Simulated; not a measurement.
# Simulated STM of Mo2NOS MXene, 2 layers, AA, part 3 of 3

Aim: Tersoff-Hamann images and vacuum spectra of Mo2NOS MXene, 2 layers, AA.

Plane-wave DFT, LDA, built-in PAW (the session's first sound run).

So far. Step 2 (Relaxing the slab): The lattice constant a goes from 2.953 to 2.920 Å.

### 3. Images and spectra (continued)

Level of this step: plane-wave DFT, LDA, built-in PAW; Tersoff-Hamann images.

Band density in the ca plane at fractional y = 0.333, with atoms of Mo and O within 0.2 Å of it.

Ten steps, logarithmic in the rise over the least value, from '0' (0.00 Å⁻³) to '9' (0.63 Å⁻³), each cell a mean:
```
45432123345678764345544554310000000000000000
78853111235888885333336887520000000000000000
99963110136888886323227999520000000000000000
78752111245788875334435787420000000000000000
44432123445678754345654444210000000000000000
53211234555456544455676432100000000000000000
53111234554445544554687531000000000000000000
43211234455556644455676432100000000000000000
```
Columns run along c (16.0 Å, from fractional 0.44 to 0.97 of the cell), rows up along a (2.9 Å). Atoms in or near the plane, at fractional coordinates: O at (0.46, 0.67), Mo at (0.60, 0.67), O at (0.72, 0.67).

Band density in the ca plane at fractional y = 0.333, with atoms of Mo and O within 0.2 Å of it.

Ten steps, logarithmic in the rise over the least value, from '0' (0.00 Å⁻³) to '9' (0.72 Å⁻³), each cell a mean:
```
12345678875434554455321234566788643355434542
01135688887533333688631112467888864233258884
00024688898522323899741001368889974222269995
01235688887433433678631113467888863334357874
12455667875434554444311234566787643455544442
24566656654445567532101345665566444556764210
24566555543455477641002356665555445545775210
23566656654445566532111345666666434456664310
```
Columns run along c (16.0 Å, from fractional 0.24 to 0.76 of the cell), rows up along a (2.9 Å). Atoms in or near the plane, at fractional coordinates: Mo at (0.33, 0.67), O at (0.46, 0.67), Mo at (0.60, 0.67), O at (0.72, 0.67).

By hand: a state at energy E under a flat barrier decays with κ = 0.512 √(barrier in eV) Å⁻¹. For the window at +1.2 V the mean barrier is 6.52 − (+0.60) = 5.92 eV, so κ = 1.25 Å⁻¹ for states at the zone centre; the fit gives 1.32 Å⁻¹. It is larger, as for states with momentum along the surface, which decay faster.

Over the biases and setpoints the corrugation runs from 0.020 to 0.20 Å.

### 4. A changed input

A run with a changed input: it repeats the earlier run that gave the images with kpoints.mp_grid.grid from [24, 24, 1] to [6, 6, 1]; its output block differs too.

Contents of input.yaml:

```yaml
crystal:
  lattice:
    - [2.9197107173, 0.0, 0.0]
    - [-1.4598553586, 2.5285436529, 0.0]
    - [0.0, 0.0, 30.7360363923]
  atoms:
    - { symbol: S, position: [0.3333333333, 0.6666666667, 0.2765483451] }
    - { symbol: Mo, position: [0.6666666667, 0.3333333333, 0.329899126] }
    - { symbol: "N", position: [0.0, 0.0, 0.3762228649] }
    - { symbol: Mo, position: [0.3333333333, 0.6666666667, 0.4181615307] }
    - { symbol: O, position: [0.6666666667, 0.3333333333, 0.4555904273] }
    - { symbol: S, position: [0.3333333333, 0.6666666667, 0.5450293897] }
    - { symbol: Mo, position: [0.6666666667, 0.3333333333, 0.5984802661] }
    - { symbol: "N", position: [0.0, 0.0, 0.6447587269] }
    - { symbol: Mo, position: [0.3333333333, 0.6666666667, 0.6867635335] }
    - { symbol: O, position: [0.6666666667, 0.3333333333, 0.7234516549] }
kpoints:
  mp_grid: { grid: [6, 6, 1] }
hamiltonian:
  xc: lda
scf:
  occupations: { method: fermi_dirac, width: 0.05 }
  convergence: { dr2_threshold: 1.0e-09 }
  n_extra_bands: 18
efield:
  axis: 3
  dipole_correction: true
  ramp_position: 0.97
  ramp_width: 0.06
output:
  band_densities: [{ e_range: [-2.0, 0] }, { e_range: [0, 2.0] }]
  write_potential: true
  write_density: true
  volumetric_format: npy
```

Started as:

```
$ dft run input.yaml --threads 4 --pin off --max-ram 6144MiB --backend cpu --events-out ev --progress --plain --runs-dir out
```

Numbers of over 12 decimals in the logs are rounded to 6 here.

The log of the run:

```text
[...]
Crystal: 10 atoms, lattice volume = 226.912 Å³
Basis set: ecut = 420 eV, 4399 PW (Γ)
Bands: 63, of which v1, the nominal top of the filled ones, is band 45 counted from 1 (44 counted from 0)
Symmetry: 6 space group operations
[...]
k-points: 7 of 36 (time reversal used)
[...]
SCF iter   1: F=—  HF=-22972.134561 eV  |F-HF|=—  |Δ(HF+E_count)|=         —  Δρ=1.84e-2  dr2=3.29e1  ethr=1.77e-3  p=-0.007 e·Å  D=-5.35e-3 V/Å  ΔV_dip=0.16 eV  dr2_dipole=1.87e1  V_vac-E_F(+/−)=6.11/5.94 eV  ⟨swp⟩=8.7  Hψ=2463  notcnv=0  defer=12
[...]
SCF iter  11: F=-22971.875515 eV  HF=-22971.875515 eV  |F-HF|=1.31e-10  |Δ(HF+E_count)|=   4.36e-9  Δρ=3.81e-7  dr2=4.81e-10  ethr=1.11e-12  p=-0.058 e·Å  D=-4.63e-2 V/Å  ΔV_dip=1.42 eV  dr2_dipole=2.36e-12  V_vac-E_F(+/−)=6.60/5.18 eV  ⟨swp⟩=15.1  Hψ=1945  notcnv=0
SCF 1 converged in 11 iterations: F = -22971.875515 eV  dr2 = 4.81e-10
[...]
SCF converged after 11 iterations
Free energy (F): -22971.875515 eV
[...]
Internal energy: -22971.848128 eV  (E = F + TS)
E sigma→0 (E₀):  -22971.861822 eV
Entropy (-TS):   -0.027387 eV (-2.739 meV/atom)
Fermi energy:    5.458885 eV
Dipole field:    D = -0.046276 V/Å  (p = -0.058030 e·Å, saw-weighted, corrected)
Work function:   Φ+ = 6.6003 eV   Φ− = 5.1780 eV
[...]
--- Band table (eV; the first three rows and the last of 7) ---
  k-point 0: bands = [... 41 lower, 3.8367, 4.5025, 4.5025, 4.5430, 4.5430, 5.2490, 5.2490, 5.3143, ... 14 higher]
  k-point 1: bands = [... 41 lower, 3.6448, 4.7171, 4.8864, 4.9910, 5.0566, 5.2427, 5.3324, 5.9106, ... 14 higher]
  k-point 2: bands = [... 41 lower, 3.3159, 4.4006, 4.5383, 6.0064, 6.0343, 6.2034, 6.3218, 6.7556, ... 14 higher]
  k-point 6: bands = [... 41 lower, 5.0074, 5.5271, 5.6134, 5.9404, 5.9738, 6.2008, 6.2331, 6.3153, ... 14 higher]
--- Band densities, each state counted as filled ---
  window                                       electrons  max residual (eV)  cut levels
  e_range: [-2, 0]                              8.944444             3.9e-6           0
  e_range: [0, 2]                              11.888889             4.4e-4           0
```

It took 3.4 s on 4 threads of Arm Neoverse V2, shared host; peak memory 0.68 GiB.

```
                                  quantity  this run  earlier run  difference
            work function, upper face (eV)     6.600        6.525       0.076
            work function, lower face (eV)     5.178        5.272      -0.094
             dipole along the normal (e·Å)  -0.05803     -0.05110     -0.0069
              decay constant at -2 V (Å⁻¹)     1.480        1.483     -0.0026
corrugation at -2 V, setpoint from 3 Å (Å)    0.2000       0.1964      0.0036
              decay constant at +2 V (Å⁻¹)     1.325        1.326     -0.0012
corrugation at +2 V, setpoint from 3 Å (Å)    0.2066       0.1900       0.017
```

What moves beyond 0.01 in its unit (for the dipole 0.5 % and 5e-5 e·Å, for corrugations under 0.1 Å a tenth of their size): dipole along the normal (-0.00693 e·Å), work function, lower face (-0.0941 eV), work function, upper face (+0.0758 eV) and corrugation at +2 V, setpoint from 3 Å (+0.0166 Å).

The change shows in the results, which are not taken further.

### 5. A changed input

Another changed input: it repeats the earlier run that gave the images with efield.dipole_correction from true to false and efield.amplitude to 0.05; its output block differs too.

input.yaml: that of step 4 with these lines changed.

```diff
@@ -17,3 +17,3 @@
 kpoints:
-  mp_grid: { grid: [6, 6, 1] }
+  mp_grid: { grid: [24, 24, 1] }
 hamiltonian:
@@ -26,5 +26,6 @@
   axis: 3
-  dipole_correction: true
+  dipole_correction: false
   ramp_position: 0.97
   ramp_width: 0.06
+  amplitude: 0.05
 output:
```

The log of the run:

```text
[...]
Crystal: 10 atoms, lattice volume = 226.912 Å³
Basis set: ecut = 420 eV, 4399 PW (Γ)
Bands: 63, of which v1, the nominal top of the filled ones, is band 45 counted from 1 (44 counted from 0)
Symmetry: 6 space group operations
[...]
k-points: 61 of 576 (time reversal used)
[...]
SCF iter   1: F=—  HF=-22971.970572 eV  |F-HF|=—  |Δ(HF+E_count)|=         —  Δρ=1.26e-2  dr2=7.10e0  ethr=1.77e-3  p=-0.007 e·Å  V_vac-E_F(+/−)=6.75/5.32 eV  ⟨swp⟩=8.7  Hψ=21474  notcnv=0  defer=136
[...]
SCF iter  10: F=-22971.883156 eV  HF=-22971.883156 eV  |F-HF|=3.60e-10  |Δ(HF+E_count)|=  3.49e-10  Δρ=1.50e-7  dr2=4.97e-11  ethr=1.11e-12  p=-0.040 e·Å  V_vac-E_F(+/−)=6.64/5.15 eV  ⟨swp⟩=16.1  Hψ=15996  notcnv=0
SCF 1 converged in 10 iterations: F = -22971.883156 eV  dr2 = 4.97e-11
[...]
SCF converged after 10 iterations
Free energy (F): -22971.883156 eV
[...]
Internal energy: -22971.838148 eV  (E = F + TS)
E sigma→0 (E₀):  -22971.860652 eV
Entropy (-TS):   -0.045008 eV (-4.501 meV/atom)
Fermi energy:    5.437656 eV
Dipole field:    D = -0.031585 V/Å  (p = -0.039607 e·Å, saw-weighted)
Work function:   not extracted (applied field tilts the vacuum); planar V_es + V_field profile in the machine report
[...]
--- Band table (eV; the first three rows and the last of 61) ---
  k-point 0: bands = [... 41 lower, 3.8400, 4.5247, 4.5247, 4.5314, 4.5314, 5.2899, 5.2899, 5.3177, ... 14 higher]
  k-point 1: bands = [... 41 lower, 3.8784, 4.6282, 4.6501, 4.6696, 4.6879, 5.2620, 5.2864, 5.2902, ... 14 higher]
  k-point 2: bands = [... 41 lower, 3.8859, 4.7540, 4.7991, 4.8968, 4.9344, 5.2338, 5.2558, 5.3537, ... 14 higher]
  k-point 60: bands = [... 41 lower, 5.0174, 5.5785, 5.6466, 5.9112, 5.9697, 6.2213, 6.2428, 6.3179, ... 14 higher]
--- Band densities, each state counted as filled ---
  window                                       electrons  max residual (eV)  cut levels
  e_range: [-2, 0]                              9.413194             6.1e-6           0
  e_range: [0, 2]                              12.034722             4.9e-4           0
```

The job ended after 29 s (4 threads; peak memory 1.3 GiB; 1.9 min of CPU time).

```
                                  quantity  this run  earlier run  difference
             dipole along the normal (e·Å)  -0.03961     -0.05110       0.011
              decay constant at -2 V (Å⁻¹)     1.489        1.483      0.0066
corrugation at -2 V, setpoint from 3 Å (Å)    0.1966       0.1964      1.6e-4
              decay constant at +2 V (Å⁻¹)     1.334        1.326      0.0078
corrugation at +2 V, setpoint from 3 Å (Å)    0.1902       0.1900      2.5e-4
```

The applied field differs between the two, so the dipoles differ in any case.

With the dipole correction off, the periodic images add a field of their own to the typed one.

These numbers are not those of the isolated slab.

### 6. Outcome

| Item | Value |
| --- | --- |
| work function | 6.52 eV |
| filled states, sample bias -1.2 V, setpoint the mean density at 3 Å | corrugation 0.18 Å, highest over O |
| filled states, sample bias -1.2 V, setpoint the mean density at 4.5 Å | corrugation 0.046 Å, highest over O |
| filled states, sample bias -2 V, setpoint the mean density at 3 Å | corrugation 0.20 Å, highest over O |
| filled states, sample bias -2 V, setpoint the mean density at 4.5 Å | corrugation 0.050 Å, highest over O |
| filled states, sample bias -2.8 V, setpoint the mean density at 3 Å | corrugation 0.20 Å, highest over O |
| filled states, sample bias -2.8 V, setpoint the mean density at 4.5 Å | corrugation 0.050 Å, highest over O |
| empty states, sample bias +1.2 V, setpoint the mean density at 3 Å | corrugation 0.19 Å, highest over O |
| empty states, sample bias +1.2 V, setpoint the mean density at 4.5 Å | corrugation 0.039 Å, highest over O |
| empty states, sample bias +2 V, setpoint the mean density at 3 Å | corrugation 0.19 Å, highest over O |
| empty states, sample bias +2 V, setpoint the mean density at 4.5 Å | corrugation 0.042 Å, highest over O |
| empty states, sample bias +2.8 V, setpoint the mean density at 3 Å | corrugation 0.12 Å, highest over O |
| empty states, sample bias +2.8 V, setpoint the mean density at 4.5 Å | corrugation 0.020 Å, highest over O |

**Reading.** The bright spots lie over O in the filled states and over O in the empty states, with corrugations from 0.020 to 0.20 Å. Between 3 and 5 Å the density falls as exp(−2κz) with κ from 1.20 to 1.49 Å⁻¹, so the current drops by a factor of 11 to 20 per ångström. The Tersoff-Hamann model takes an s-wave tip and leaves out forces between tip and sample. The first relaxation ran with spin and lost its moment, and the later runs have none; other magnetic states were not tried. Spin-orbit coupling is left out, which matters for the bands of elements this heavy. The MXene's terminations sit over the metal atoms of its far layer; the site over carbon or nitrogen, which some compounds prefer, was not run.

[Logs are printed without paths, hosts, clocks, repeated set-up lines and the standing remarks that a program may print on its own settings, such as how far it seeks lower states.]

[Hosts, paths, dates, database ids (printed as entryN), source tags and the programs' standing remarks are cut or masked in the printed files.]
